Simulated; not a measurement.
**AgCl/KF: band offsets and transmission through a thin layer**

Wanted: offsets, T(E) and decay with thickness for AgCl/KF. The lead is AgCl rock salt(001) and the layer set into it KF rock salt(001), on a common net of side 3.833 Å (-3.4 % and +0.0 % against typed lattice constants near PBE's). Layer spacings come from each crystal relaxed along the normal on that net, and the joins take the mean spacing. The first steps treat the bulk crystals alone.

Program: an electronic-structure code. Level of theory: PBE DFT, plane waves, PAW files, in the first sound run; inputs show where later runs differ. Results are calculated unless marked as measured.

## Step 1: Starting point

Symmetry: I4/mmm, No. 139, tetragonal system. Conventional cell: a = 3.833 Å, b = 3.833 Å, c = 5.743 Å, α = 90.00°, β = 90.00°, γ = 90.00°. Nearest to Cl lie 6 Ag at 2.71 to 2.87 Å. Nearest to Ag lie 6 Cl at 2.71 to 2.87 Å. Farther neighbours and most contacts between anions are not listed.

Coordinates:

```cif
data_structure
_symmetry_space_group_name_H-M 'P 1'
_symmetry_Int_Tables_number 1
_cell_length_a 3.8330
_cell_length_b 3.8330
_cell_length_c 5.7425
_cell_angle_alpha 90.000
_cell_angle_beta 90.000
_cell_angle_gamma 90.000
_cell_volume 84.37
loop_
_atom_site_label
_atom_site_type_symbol
_atom_site_fract_x
_atom_site_fract_y
_atom_site_fract_z
_atom_site_occupancy
Cl1 Cl 0.00000 0.00000 0.00000 1
Ag2 Ag 0.50000 0.50000 0.00000 1
Cl3 Cl 0.50000 0.50000 0.50000 1
Ag4 Ag 0.00000 0.00000 0.50000 1
```

## Step 2: Relaxing along the normal, strain -0.0337, crystal AgCl rock salt(001)

The crystal is held to the common net and relaxed along the normal.

Contents of input.yaml:

```yaml
crystal:
  lattice:
    - [3.833, 0.0, 0.0]
    - [0.0, 3.833, 0.0]
    - [0.0, 0.0, 5.7425235908]
  atoms:
    - { symbol: Cl, position: [0.0, 0.0, 0.0] }
    - { symbol: Ag, position: [0.5, 0.5, 0.0] }
    - { symbol: Cl, position: [0.5, 0.5, 0.5] }
    - { symbol: Ag, position: [0.0, 0.0, 0.5] }
kpoints:
  mp_grid: { grid: [6, 6, 4] }
scf:
  occupations: { method: fixed }
  max_iter: 120
hamiltonian:
  xc: pbe
output: {}
relax:
  f_tol: 0.01
  max_steps: 40
  cell: { fix: [a, b, angles] }
```

The run is started by

```bash
$ dft run input.yaml --threads 4 --pin off --max-ram 8192MiB --backend cpu --events-out ev --progress --plain --runs-dir out
```

Numbers of over 12 decimals in the logs are rounded to 6 here.

Output:

```text
Engine: dft, aarch64-unknown-linux-gnu
Pseudopotentials: kind: paw
Pseudopotential: Cl, paw, valence charge 7, recommended cutoff 420 eV (normal), Cl.paw
Pseudopotential: Ag, paw, valence charge 19, recommended cutoff 420 eV (normal), Ag.paw
Functional definition: PBE
  parameter kappa = 0.804
  parameter beta = 0.066725
  exchange = pbe_x(kappa = kappa, mu = beta*pi^2/3)
  correlation = pbe_c(beta = beta)
Crystal: 4 atoms, lattice volume = 84.369 Å³
Basis set: ecut = 420 eV, 1635 PW (Γ), exchange–correlation on 54×54×80 points (8 copies of the dense FFT grid, shifted against one another)
Bands: 32, of which v1, the nominal top of the filled ones, is band 26 counted from 1 (25 counted from 0)
Symmetry: 32 space group operations
Space group: I4/mmm (ITA 139), of the structure as read, at distance tolerance 4.4e-5 Å
k-points: 30 of 144
Non-local potential: Cl, projectors of the file, l = 0: 2, l = 1: 2, l = 2: 2
Non-local potential: Ag, projectors of the file, l = 0: 3, l = 1: 2, l = 2: 2, l = 3: 1
PAW form: soft (Blöchl's): semilocal exchange-correlation on the pseudo side does not see the compensation charge
PAW one-centre angular grid: Cl, 110 points (default); XC on 64 Gauss nodes
PAW one-centre angular grid: Ag, 590 points (default); XC on 64 Gauss nodes
Initial density: superposition of atomic densities (neutral atoms: chi_scale 0, normalization atom), corrected by the library's trained network
Initial wavefunctions: pseudopotential atomic-orbital guess
Functional: x = pbe(κ = 0.804, μ = 0.219515), c = pbe(β = 0.066725)
SCF iter   1: F=—  HF=-17341.752011 eV  |F-HF|=—  |Δ(HF+E_count)|=         —  Δρ=6.85e-4  dr2=1.97e-4  ethr=1.77e-3  ⟨swp⟩=4.0  Hψ=2955  notcnv=0  defer=119
preconditioner: auto → Resta (q_TF=auto, 2.517 Å⁻¹)  ε∞=6.6  [insulator: Δε(μ)=0.737 eV  Ē_g=10.293 eV  n_scr=20 (ndim 8)  ℏωp=24.3 eV  f_vac=0.032  ε∞_Penn≈6.6]
SCF iter   2: F=—  HF=-17341.753510 eV  |F-HF|=—  |Δ(HF+E_count)|=   1.50e-3  Δρ=3.20e-4  dr2=3.66e-5  ethr=3.80e-7  ⟨swp⟩=3.0  Hψ=2459  notcnv=0  defer=120
SCF iter   3: F=—  HF=-17341.753592 eV  |F-HF|=—  |Δ(HF+E_count)|=   8.18e-5  Δρ=8.60e-5  dr2=3.31e-6  ethr=7.05e-8  ⟨swp⟩=2.0  Hψ=1369  notcnv=0  defer=81
automatic band count: iteration 3 solves 31 bands in place of 32: the levels show a gap, and the empty bands left out lie too high to hold charge; the band table lists the bands solved (type scf.n_extra_bands for more)
SCF iter   4: F=—  HF=-17341.753597 eV  |F-HF|=—  |Δ(HF+E_count)|=   4.88e-6  Δρ=3.23e-5  dr2=6.52e-7  ethr=6.37e-9  ⟨swp⟩=2.1  Hψ=1579  notcnv=0  defer=89
iter 5 did not close the SCF: its close was put off for the readings that it lacked (scf_convergence_deferred on its scf_iter line)
SCF iter   5: F=-17341.753597 eV  HF=-17341.753597 eV  |F-HF|=6.81e-8  |Δ(HF+E_count)|=   2.49e-7  Δρ=8.89e-6  dr2=6.76e-8  ethr=1.25e-9  ⟨swp⟩=2.0  Hψ=1369  notcnv=0  defer=90
SCF iter   6: F=-17341.753597 eV  HF=-17341.753597 eV  |F-HF|=4.75e-9  |Δ(HF+E_count)|=   7.69e-8  Δρ=1.59e-6  dr2=2.00e-9  ethr=1.30e-10  ⟨swp⟩=2.1  Hψ=3225  notcnv=0
SCF 1 converged in 6 iterations: F = -17341.753597 eV  dr2 = 2.00e-9
  greatest PAW one-centre occupation: 1.000 electrons in one spin orbital (limit 2), on the Ag atom at site 3 (counted from 0), in its partial waves of l = 0
relax step   1: F+E_penalty+E_count = -17341.75359707 eV  Δ(F+E_penalty+E_count) = +0.000e0 eV  max|allowed force component| = 2.176e-28 eV/Å  Δτ_max = 0.0000 Å  P = +2.502 GPa  Ω = 84.369 Å³  fix = [a, b, alpha, beta, gamma]  reactions: a +3.082, b +3.082 GPa  (6 SCF iters, dr2 threshold 1.00e-7 eV, accepted)
Crystal: 4 atoms, lattice volume = 85.638 Å³
Basis set: ecut = 420 eV, 1707 PW (Γ), exchange–correlation on 54×54×80 points (8 copies of the dense FFT grid, shifted against one another)
Initial density: handed on by an earlier stage of this run
Initial wavefunctions: those handed on with the density
iter 1 solved again at ethr=9.18e-7 eV; its pass at ethr=3.10e-3 eV (dr2=4.77e-4 eV) is discarded
SCF iter   1: F=—  HF=-17341.761160 eV  |F-HF|=—  |Δ(HF+E_count)|=         —  Δρ=7.36e-4  dr2=5.18e-4  ethr=9.18e-7  ⟨swp⟩=2.0  Hψ=4289  notcnv=0  defer=60
automatic band count: iteration 1 solves 30 bands in place of 32: the levels show a gap, and the empty bands left out lie too high to hold charge; the band table lists the bands solved (type scf.n_extra_bands for more)
preconditioner: auto → Resta (q_TF=auto, 2.511 Å⁻¹)  ε∞=7.7  [insulator: Δε(μ)=0.707 eV  Ē_g=9.282 eV  n_scr=20 (ndim 8)  ℏωp=24.1 eV  f_vac=0.036  ε∞_Penn≈7.7]
SCF iter   2: F=—  HF=-17341.761022 eV  |F-HF|=—  |Δ(HF+E_count)|=   1.38e-4  Δρ=3.81e-4  dr2=1.02e-4  ethr=9.18e-7  ⟨swp⟩=2.1  Hψ=1243  notcnv=0  defer=58
SCF iter   3: F=—  HF=-17341.761032 eV  |F-HF|=—  |Δ(HF+E_count)|=   9.59e-6  Δρ=9.39e-5  dr2=9.49e-6  ethr=1.96e-7  ⟨swp⟩=2.5  Hψ=1445  notcnv=0  defer=13
SCF iter   4: F=—  HF=-17341.761031 eV  |F-HF|=—  |Δ(HF+E_count)|=   1.16e-6  Δρ=3.52e-5  dr2=8.48e-7  ethr=1.82e-8  ⟨swp⟩=2.0  Hψ=1249  notcnv=0  defer=13
SCF iter   5: F=-17341.761031 eV  HF=-17341.761031 eV  |F-HF|=8.42e-8  |Δ(HF+E_count)|=   4.93e-7  Δρ=7.90e-6  dr2=5.42e-8  ethr=7.69e-10  ⟨swp⟩=4.0  Hψ=2981  notcnv=0
SCF 2 converged in 5 iterations: F = -17341.761031 eV  dr2 = 5.42e-8
relax step   2: F+E_penalty+E_count = -17341.76103115 eV  Δ(F+E_penalty+E_count) = -7.434e-3 eV  max|allowed force component| = 9.503e-30 eV/Å  Δτ_max = 0.0000 Å  P = +1.898 GPa  Ω = 85.638 Å³  energy of the carried Pulay correction = -2.887e-4 eV  fix = [a, b, alpha, beta, gamma]  reactions: a +2.532, b +2.532 GPa  (5 SCF iters, dr2 threshold 4.00e-7 eV, accepted)
Crystal: 4 atoms, lattice volume = 86.764 Å³
Basis set: ecut = 420 eV, 1723 PW (Γ), exchange–correlation on 54×54×80 points (8 copies of the dense FFT grid, shifted against one another)
iter 1 solved again at ethr=7.70e-7 eV; its pass at ethr=3.10e-3 eV (dr2=4.00e-4 eV) is discarded
SCF iter   1: F=—  HF=-17341.763487 eV  |F-HF|=—  |Δ(HF+E_count)|=         —  Δρ=6.48e-4  dr2=4.33e-4  ethr=7.70e-7  ⟨swp⟩=2.0  Hψ=4252  notcnv=0  defer=60
automatic band count: iteration 1 solves 30 bands in place of 32: the levels show a gap, and the empty bands left out lie too high to hold charge; the band table lists the bands solved (type scf.n_extra_bands for more)
preconditioner: auto → Resta (q_TF=auto, 2.505 Å⁻¹)  ε∞=7.7  [insulator: Δε(μ)=0.683 eV  Ē_g=9.230 eV  n_scr=20 (ndim 8)  ℏωp=23.9 eV  f_vac=0.039  ε∞_Penn≈7.7]
SCF iter   2: F=—  HF=-17341.763369 eV  |F-HF|=—  |Δ(HF+E_count)|=   1.18e-4  Δρ=3.30e-4  dr2=8.23e-5  ethr=7.70e-7  ⟨swp⟩=2.2  Hψ=1259  notcnv=0  defer=56
SCF iter   3: F=—  HF=-17341.763352 eV  |F-HF|=—  |Δ(HF+E_count)|=   1.69e-5  Δρ=8.64e-5  dr2=8.13e-6  ethr=1.58e-7  ⟨swp⟩=2.5  Hψ=1437  notcnv=0  defer=9
SCF iter   4: F=—  HF=-17341.763351 eV  |F-HF|=—  |Δ(HF+E_count)|=   8.44e-7  Δρ=3.23e-5  dr2=7.36e-7  ethr=1.56e-8  ⟨swp⟩=2.0  Hψ=1241  notcnv=0  defer=10
SCF iter   5: F=-17341.763352 eV  HF=-17341.763352 eV  |F-HF|=7.71e-8  |Δ(HF+E_count)|=   4.61e-7  Δρ=7.35e-6  dr2=4.72e-8  ethr=7.69e-10  ⟨swp⟩=4.0  Hψ=2970  notcnv=0
SCF 3 converged in 5 iterations: F = -17341.763352 eV  dr2 = 4.72e-8
relax step   3: F+E_penalty+E_count = -17341.76335174 eV  Δ(F+E_penalty+E_count) = -2.321e-3 eV  max|allowed force component| = 1.499e-29 eV/Å  Δτ_max = 0.0000 Å  P = +1.433 GPa  Ω = 86.764 Å³  energy of the carried Pulay correction = -5.401e-4 eV  fix = [a, b, alpha, beta, gamma]  reactions: a +2.090, b +2.090 GPa  (5 SCF iters, dr2 threshold 4.00e-7 eV, accepted)
[...]
relax step   4: F+E_penalty+E_count = -17341.76339770 eV  Δ(F+E_penalty+E_count) = -4.596e-5 eV  max|allowed force component| = 1.336e-29 eV/Å  Δτ_max = 0.0000 Å  P = +1.332 GPa  Ω = 87.027 Å³  energy of the carried Pulay correction = -5.983e-4 eV  fix = [a, b, alpha, beta, gamma]  reactions: a +1.993, b +1.993 GPa  (5 SCF iters, dr2 threshold 3.41e-8 eV, accepted)
Initial wavefunctions: pseudopotential atomic-orbital guess (no wavefunctions were taken with the density)
iter 1 solved again at ethr=2.52e-8 eV; its pass at ethr=3.10e-3 eV (dr2=1.31e-5 eV) is discarded
SCF iter   1: F=—  HF=-17341.763818 eV  |F-HF|=—  |Δ(HF+E_count)|=         —  Δρ=9.93e-5  dr2=8.90e-7  ethr=2.52e-8  ⟨swp⟩=3.1  Hψ=5517  notcnv=0  defer=120
preconditioner: auto → Resta (q_TF=auto, 2.504 Å⁻¹)  ε∞=6.5  [insulator: Δε(μ)=0.679 eV  Ē_g=10.171 eV  n_scr=20 (ndim 8)  ℏωp=23.9 eV  f_vac=0.039  ε∞_Penn≈6.5]
SCF iter   2: F=—  HF=-17341.763901 eV  |F-HF|=—  |Δ(HF+E_count)|=   8.38e-5  Δρ=4.89e-5  dr2=2.22e-7  ethr=1.71e-9  ⟨swp⟩=2.2  Hψ=1605  notcnv=0  defer=91
SCF iter   3: F=—  HF=-17341.763918 eV  |F-HF|=—  |Δ(HF+E_count)|=   1.69e-5  Δρ=1.28e-5  dr2=1.42e-8  ethr=4.27e-10  ⟨swp⟩=2.1  Hψ=1356  notcnv=0  defer=91
SCF iter   4: F=—  HF=-17341.763919 eV  |F-HF|=—  |Δ(HF+E_count)|=   1.09e-6  Δρ=7.14e-7  dr2=1.68e-10  ethr=2.74e-11  ⟨swp⟩=2.3  Hψ=1689  notcnv=0  defer=91
SCF iter   5: F=-17341.763919 eV  HF=-17341.763919 eV  |F-HF|=3.64e-11  |Δ(HF+E_count)|=   1.00e-9  Δρ=9.84e-8  dr2=1.01e-11  ethr=1.00e-12  ⟨swp⟩=4.0  Hψ=3420  notcnv=0
SCF 5 converged in 5 iterations: F = -17341.763919 eV  dr2 = 1.01e-11
relax step   5: F+E_penalty+E_count = -17341.76391932 eV  Δ(F+E_penalty+E_count) = -5.216e-4 eV  max|allowed force component| = 1.255e-29 eV/Å  Δτ_max = 0.0000 Å  P = +1.327 GPa  Ω = 87.027 Å³  fix = [a, b, alpha, beta, gamma]  reactions: a +1.990, b +1.990 GPa  stress off target by 1.56e-3 GPa on what of the cell is left free  SCF on the basis re-selected at this cell (its energy is not comparable with the rows above)  (5 SCF iters)
basis re-selected at this cell: Δ(F+E_penalty+E_count) = -5.216e-4 eV, ΔP = -0.005 GPa vs the last step (what re-selecting the basis moved, of the pressure what is left beyond the Pulay correction that the steps carried, after the strain that the cell walked since its last selection, with what the two solves' SCF thresholds leave and, on support functions, any second-order correction that the steps lacked; it is no m [...]
SCF converged after 5 iterations
Free energy (F): -17341.763919 eV
Harris-Foulkes:  -17341.763919 eV  (|F-HF|=3.64e-11)
Internal energy: -17341.763919 eV  (E = F + TS)
E sigma→0 (E₀):  -17341.763919 eV
Fermi energy:    8.061894 eV
--- Per-component energies (eV) ---
  E_band       = -731.412823
  E_kinetic    = 1378.550046
  E_local      = -6502.742684  (includes V_loc(G=0)·N_el)
  E_nonlocal   = 225.172377
  E_hartree    = 2851.770810
  E_xc         = -580.041320
  E_vxc        = -708.437853  (∫ρ·V_xc dr)
  E_paw        = -9129.628361  (= ΣΔE_a)
  E_vpaw       = -827.497295  (= ΣTr[D̂ρ^β])
  E_aug_tail   = 0.000824  (compensation charges beyond the density's cutoff)
  E_ewald      = -5584.845613
  E_smearing   = -0.000000  (= −TS)
  E_closure    = -0.000000  (closes the sum)
  Σ components = -17341.763919   (vs F -17341.763919, Δ=0.00e0)
--- Forces (eV/Å), atoms counted from 1 ---
  atom   1  Cl     0.00000000     0.00000000    -0.00000000
  atom   2  Ag     0.00000000    -0.00000000     0.00000000
  atom   3  Cl     0.00000000     0.00000000    -0.00000000
  atom   4  Ag     0.00000000     0.00000000    -0.00000000
  max |Σ_I F_I| component: 1.33e-29 eV/Å
--- Stress (GPa, compression-positive) ---
        1.989736       0.000000      -0.000000
        0.000000       1.989736       0.000000
       -0.000000       0.000000       0.001557
  P = ⅓ Tr σ = 1.3270 GPa (13.270 kbar)
--- Relaxed structure (4 steps of the walk, 4 accepted, 1 SCFs on fresh bases) ---
  F+E_penalty+E_count = -17341.76391932 eV   max|allowed force component| = 1.255e-29 eV/Å   (the final SCF, on the basis selected at the relaxed cell)
  cell:  # Å, volume = 87.0271 Å³
    - [3.833, 0, 0]
    - [0, 3.833, 0]
    - [0, 0, 5.923479]
  atoms:
    - { symbol: Cl, position: [0, 0, 0] }
    - { symbol: Ag, position: [0.5, 0.5, 0] }
    - { symbol: Cl, position: [0.5, 0.5, 0.5] }
    - { symbol: Ag, position: [0, 0, 0.5] }
```

Elapsed: 4 s, on 4 threads of Arm Neoverse V1, shared host; peak memory 0.42 GiB; 14 s of CPU time.

The steps of the relaxation:

```
step  energy less that of the first step (eV)  largest force component (eV/Å)  pressure (GPa)  volume (Å³)
   1                                   0.0000                          0.0000            2.50        84.37
   2                                  -0.0074                          0.0000            1.90        85.64
   3                                  -0.0098                          0.0000            1.43        86.76
   4                                  -0.0098                          0.0000            1.33        87.03
  5*                                  -0.0103                          0.0000            1.33        87.03
```

Relaxation steps marked * repeat the geometry before them on a plane-wave basis chosen anew for their cell, so energy and pressure can jump there.

The run keeps the 32 symmetry operations that it works with, so distortions that break them were not tested.

```csv
"conventional cell, symmetrised",before,after,change
a (Å),3.833,3.833,+0.0 %
b (Å),3.833,3.833,+0.0 %
c (Å),5.743,5.923,+3.2 %
volume (Å³/atom),21.09,21.76,+3.2 %
```

Final coordinates:

```xyz
4
Lattice="3.8330 0.0000 0.0000 0.0000 3.8330 0.0000 0.0000 0.0000 5.9235" Properties=species:S:1:pos:R:3 pbc="T T T"
Cl    0.0000    0.0000    0.0000
Ag    1.9165    1.9165    0.0000
Cl    1.9165    1.9165    2.9617
Ag    0.0000    0.0000    2.9617
```

This step gave:

- free energy: -17341.7639 eV
- Fermi energy: 8.062 eV
- pressure: 1.327 GPa

The cell grew by 3.2 % in volume.

## Step 3: Band edges, strain -0.0337, crystal AgCl rock salt(001)

The band edges of this cell are searched, off the mesh as well.

Changes to input.yaml since step 2:

```diff
@@ -4,3 +4,3 @@
     - [0.0, 3.833, 0.0]
-    - [0.0, 0.0, 5.7425235908]
+    - [0.0, 0.0, 5.9234790951]
   atoms:
@@ -12,2 +12,3 @@
   mp_grid: { grid: [6, 6, 4] }
+  band_path: { path: [VBM, CBM], npoints: 24 }
 scf:
@@ -17,6 +18,7 @@
   xc: pbe
-output: {}
-relax:
-  f_tol: 0.01
-  max_steps: 40
-  cell: { fix: [a, b, angles] }
+output:
+  eigenvalues: true
+checkpoint:
+  write: AgCl.run
+  compress: false
+  write_wavefunctions: false
```

Output:

```text
[...]
Crystal: 4 atoms, lattice volume = 87.027 Å³
Basis set: ecut = 420 eV, 1723 PW (Γ)
Bands: 32, of which v1, the nominal top of the filled ones, is band 26 counted from 1 (25 counted from 0)
Symmetry: 32 space group operations
[...]
k-points: 30 of 144
[...]
SCF iter   1: F=—  HF=-17341.762237 eV  |F-HF|=—  |Δ(HF+E_count)|=         —  Δρ=6.18e-4  dr2=1.02e-4  ethr=1.77e-3  ⟨swp⟩=4.1  Hψ=2946  notcnv=0  defer=120
[...]
SCF iter   6: F=-17341.763906 eV  HF=-17341.763906 eV  |F-HF|=7.94e-9  |Δ(HF+E_count)|=   1.06e-7  Δρ=2.95e-6  dr2=7.13e-9  ethr=1.92e-10  ⟨swp⟩=7.5  Hψ=3420  notcnv=0
SCF 1 converged in 6 iterations: F = -17341.763906 eV  dr2 = 7.13e-9
[...]
NSCF: frozen V_eff on 40 k-points
[...]
SCF converged after 6 iterations
Free energy (F): -17341.763906 eV
[...]
Internal energy: -17341.763906 eV  (E = F + TS)
E sigma→0 (E₀):  -17341.763906 eV
Fermi energy:    8.061867 eV
[...]
--- Band table (eV; the first three rows and the last of 30) ---
  k-point 0: bands = [... 22 lower, 5.6640, 5.8404, 5.8404, 5.9052, 8.7408, 10.2727, 15.7582, 16.1299, ... 2 higher]
  k-point 1: bands = [... 22 lower, 5.8787, 5.8787, 6.1306, 6.2260, 9.4882, 10.5948, 15.1191, 16.2906, ... 2 higher]
  k-point 2: bands = [... 22 lower, 5.8864, 5.8864, 6.3525, 6.3525, 10.7109, 10.7109, 14.8066, 14.8066, ... 2 higher]
  k-point 29: bands = [... 22 lower, 5.9174, 5.9174, 6.4521, 6.4521, 11.4345, 11.4345, 15.4295, 15.4295, ... 2 higher]
```

It took 4 s on 4 threads; peak memory 0.38 GiB; 15 s of CPU time.

In the SCF lines HF is the Harris–Foulkes energy and dr2 the Hartree energy of the density residual, in eV; the loop may stop once dr2 is under the threshold and the program's other checks hold. Hψ counts applications of the Hamiltonian.

This step gave:

```yaml
gap_on_the_k_mesh: 0.6789 eV
gap_on_path: 0.6789 eV, by band count; negative where bands overlap
edge_places_on_path: 0, 0.9762 1/A along the path
```

The electronic bands at the labelled points (eV, zero at the Fermi level (highest filled level under fixed occupations); v1 is the highest filled band, c1 the lowest empty one):

```csv
point,v4,v3,v2,v1,c1,c2,c3,c4
VBM,-0.57,-0.57,0.00,0.00,3.99,3.99,6.24,6.24
halfway,-1.42,-1.20,-1.07,-0.93,2.69,3.79,6.14,7.35
CBM,-2.40,-2.22,-2.22,-2.16,0.68,2.21,7.70,8.07
```

The searched edges give 0.679 eV, as on the mesh.

[end of part 1 of 5]

[Logs are printed without paths, hosts, clocks, repeated set-up lines and the standing remarks that a program may print on its own settings, such as how far it seeks lower states.]

[Hosts, paths, dates, database ids (printed as entryN), source tags and the programs' standing remarks are cut or masked in the printed files.]
